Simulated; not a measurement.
## 1T-ZrSSe 3 layers, AA: dipole of the cell against applied field, fitted and tested on a withheld row

System: 1T-ZrSSe 3 layers, AA, 3 Se, 3 Zr and 3 S in the cell. Cell as run: a = 3.691, b = 3.691, c = 32.858 Å, angles 90.0, 90.0, 120.0°, 9 atoms. From the study “3-layer 1T-ZrSSe (AA) in a perpendicular field”.

Method: plane-wave DFT, PBE-D3(BJ), built-in PAW; response to a field along the normal, atoms held. The program's warnings: xc potential rough in thin density. Semilocal functionals give gaps that are too small, and excitons are not included. Spin-orbit coupling is left out.

The table, with one value held back:

```csv
applied field (V/Å),dipole of the cell (e·Å)
-0.1,-0.0972
0,0.0019
0.1,0.1011
0.2,?
0.3,0.3011
```

**Question.** What dipole of the cell should the row at applied field = 0.2 V/Å hold? Fit a suitable law to the other rows.

**Law.** In a weak field the induced dipole is proportional to the field, so the points should lie on a straight line whose intercept is the permanent dipole. In symbols, p = c0 + c1 F, with dipole of the cell in e·Å.

**Fit.** Least squares on 4 rows: the means are 0.075 for F and 0.076725 for the value; the sums about the means are Sxx = 0.0875 and Sxy = 0.0871425. So c1 = Sxy/Sxx = 0.995914 and c0 = 0.076725 − c1 × 0.075 = 0.0020314.

```
applied field (V/Å)  computed       fit  computed − fit
               -0.1   -0.0972  -0.09756         0.00036
                  0    0.0019   0.00203        -0.00013
                0.1    0.1011   0.10162        -0.00052
                0.3    0.3011   0.30081         0.00029
```

The slope, 0.996 e Å²/V, is the response of the cell; times 14.40 eV Å it is a polarisability volume α of 14.3 Å³. Over the cell's area of 11.8 Å², 4πα/A = 15.3 Å, which in a slab model is d (1 − 1/ε).

**Prediction.** At applied field = 0.2 V/Å the law predicts 0.20121 e·Å. The computed value is 0.2004 e·Å, 0.00081 below the prediction (0.4 % of it). The row lies between fitted rows, so this is an interpolation. The miss is 2.3 times the rms residual of the fit, 0.00036.

Measured cost of this study's runs, whether or not they are used above (PBE-D3(BJ), ZrSeS, 9 atoms, k-mesh 12×12×1, cutoff 420 eV), all on 4 threads of Intel Xeon at 2.50GHz (Skylake/Cascade Lake), shared host:

| run | runs | wall time |
| --- | --- | --- |
| SCF, bands and DOS | 1 | 53 s |
| SCF and bands | 4 | 49 to 57 s each |

[Logs are printed without paths, hosts, clocks, repeated set-up lines and the standing remarks that a program may print on its own settings, such as how far it seeks lower states.]

[Hosts, paths, dates, database ids (printed as entryN), source tags and the programs' standing remarks are cut or masked in the printed files.]

[Maps of the electrostatic potential energy from the program leave out the sawtooth potential of an applied field or a dipole correction, so their vacuum need not be flat; planar profiles and work functions include it.]
